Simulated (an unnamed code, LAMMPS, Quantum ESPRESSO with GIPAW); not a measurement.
# From local structure to NMR parameters in P6Ca3O18

The model is a phosphate glass of 27 atoms, P6Ca3O18, relaxed by DFT.

```
P Ca O
1.0
     7.11958    0.31430   -0.10467
     0.31430    7.02163    0.22132
    -0.10467    0.22132    7.29158
P Ca O
6 3 18
Direct
  0.58316 0.41251 0.62110
  0.62272 0.88014 0.12593
  0.99390 0.34781 0.65974
  0.03401 0.34156 0.08188
  0.67501 0.81980 0.53446
  0.08351 0.75049 0.57861
  0.30670 0.12239 0.38309
  0.53380 0.41854 0.10321
  0.12676 0.80782 0.05887
  0.02900 0.53611 0.53937
  0.47609 0.39698 0.44330
  0.11253 0.13266 0.10471
  0.87754 0.86126 0.60537
  0.53536 0.97801 0.57335
  0.50791 0.35135 0.80046
  0.16098 0.82682 0.40206
  0.46839 0.75454 0.07138
  0.18865 0.75017 0.75650
  0.80116 0.86357 0.02161
  0.19016 0.46846 0.13035
  0.63866 0.62802 0.64564
  0.84737 0.39098 0.16505
  0.69491 0.76677 0.33265
  0.98459 0.40536 0.85988
  0.12950 0.18549 0.62265
  0.79049 0.30298 0.59612
  0.54231 0.07975 0.17129
```

Atoms are numbered through the whole cell, in this order.

```tsv
atom	surroundings	further	mean bond (Å)	bridge angle (°)
P1	Q2	next 2 P	1.557	137
P2	Q1	next 1 P	1.566	134
P3	Q3	next 3 P	1.543	139
P4	Q1	next 1 P	1.557	147
P5	Q3	next 3 P	1.543	136
P6	Q2	next 2 P	1.559	134
Ca7	Ca[6]	-	2.340	-
Ca8	Ca[6]	-	2.382	-
Ca9	Ca[6]	-	2.387	-
O10	bridging P-O-P	-	1.608	136
O11	non-bridging P-O	near 2 Ca	1.501	-
O12	non-bridging P-O	near 2 Ca	1.523	-
O13	bridging P-O-P	-	1.600	131
O14	non-bridging P-O	near 1 Ca	1.472	-
O15	non-bridging P-O	near 1 Ca	1.482	-
O16	non-bridging P-O	near 2 Ca	1.503	-
O17	non-bridging P-O	near 2 Ca	1.529	-
O18	non-bridging P-O	near 1 Ca	1.480	-
O19	non-bridging P-O	near 1 Ca	1.500	-
O20	non-bridging P-O	near 2 Ca	1.534	-
O21	bridging P-O-P	-	1.597	143
O22	non-bridging P-O	near 1 Ca	1.499	-
O23	bridging P-O-P	-	1.627	134
O24	bridging P-O-P	-	1.607	147
O25	non-bridging P-O	near 1 Ca	1.472	-
O26	bridging P-O-P	-	1.600	132
O27	non-bridging P-O	near 2 Ca	1.528	-
```

**Question.** What NMR parameters does DFT with PBEsol give for these sites (GIPAW shieldings, PAW field gradients)?

σ_iso holds no macroscopic shape term. C_Q is for 43Ca and 17O.

```tsv
atom	σ_iso (ppm)	span (ppm)	C_Q (MHz)	η_Q
P1	312.8	305.0	-	-
P2	289.5	216.8	-	-
P3	330.4	195.3	-	-
P4	293.0	203.1	-	-
P5	324.4	203.1	-	-
P6	309.5	299.7	-	-
Ca7	1060	79	-3.42	0.48
Ca8	1097	37	2.05	0.83
Ca9	1112	54	2.66	0.35
O10	124.8	96.9	-8.73	0.26
O11	136.8	83.1	-5.62	0.17
O12	106.2	108.3	-5.53	0.52
O13	122.8	94.9	-8.41	0.43
O14	129.4	82.7	-4.94	0.16
O15	122.4	115.0	-5.27	0.09
O16	130.0	92.5	-5.63	0.16
O17	102.1	81.7	-5.42	0.19
O18	124.9	103.3	-5.15	0.09
O19	126.2	135.4	-5.49	0.16
O20	108.8	77.0	-5.11	0.30
O21	129.2	104.5	-8.89	0.22
O22	109.7	138.8	-5.27	0.16
O23	110.3	94.0	-7.89	0.38
O24	131.6	108.9	-8.80	0.24
O25	131.0	93.5	-4.92	0.19
O26	123.2	97.8	-8.48	0.40
O27	110.3	105.7	-5.84	0.24
```

Non-bridging oxygens have smaller couplings than bridging ones (mean P_Q 5.4 against 8.7 MHz), as their bonds to the modifiers are more ionic. The mean 31P shift (read from the shieldings) falls with the number of bridging anions, by 16 to 20 ppm per bridge from Q1 to Q3, the order on which Qn assignments rest, though with so few atoms angles weigh in as well. A cell this small, quenched at 20 K/ps, samples local units but gives no reliable shares of them. Strain and the lack of motion tend to raise the couplings of tetrahedral and modifier sites above measured ones. In tests on four oxide crystals this set-up gave field gradients 4 to 9 % above those of a second PAW code at oxygen, and 6 % below at Al in corundum. Semilocal functionals place the empty d states of Ca too low, which deshields neighbouring O and F too much. The k mesh (2×2×2, shifted) is coarse and was not converged for this cell.

Source: calculation with the unnamed code and Quantum ESPRESSO with GIPAW.

Wall times in the study that this comes from, which may hold more runs than are used here (PBEsol, CaP2O6, 27 atoms, k-mesh 2×2×2), on shared hosts:

| program | run | cutoff | hardware | wall time |
| --- | --- | --- | --- | --- |
| unnamed code | SCF and fields at the nuclei | 420 eV | 4 threads of Arm Neoverse V1 | 11 s |

Each time is that of one step. Some steps read the files of earlier runs, which need not all be listed here.

[Logs are printed without paths, hosts, clocks, repeated set-up lines and the standing remarks that a program may print on its own settings, such as how far it seeks lower states.]

[Hosts, paths, dates, database ids (printed as entryN), source tags and the programs' standing remarks are cut or masked in the printed files.]

[Where a shifted k mesh is named, it is that of the shielding runs; field gradients and relaxations by the unnamed code can have run on the unshifted mesh.]

[This study's Quantum ESPRESSO runs used a patched development version (8.0dev).]
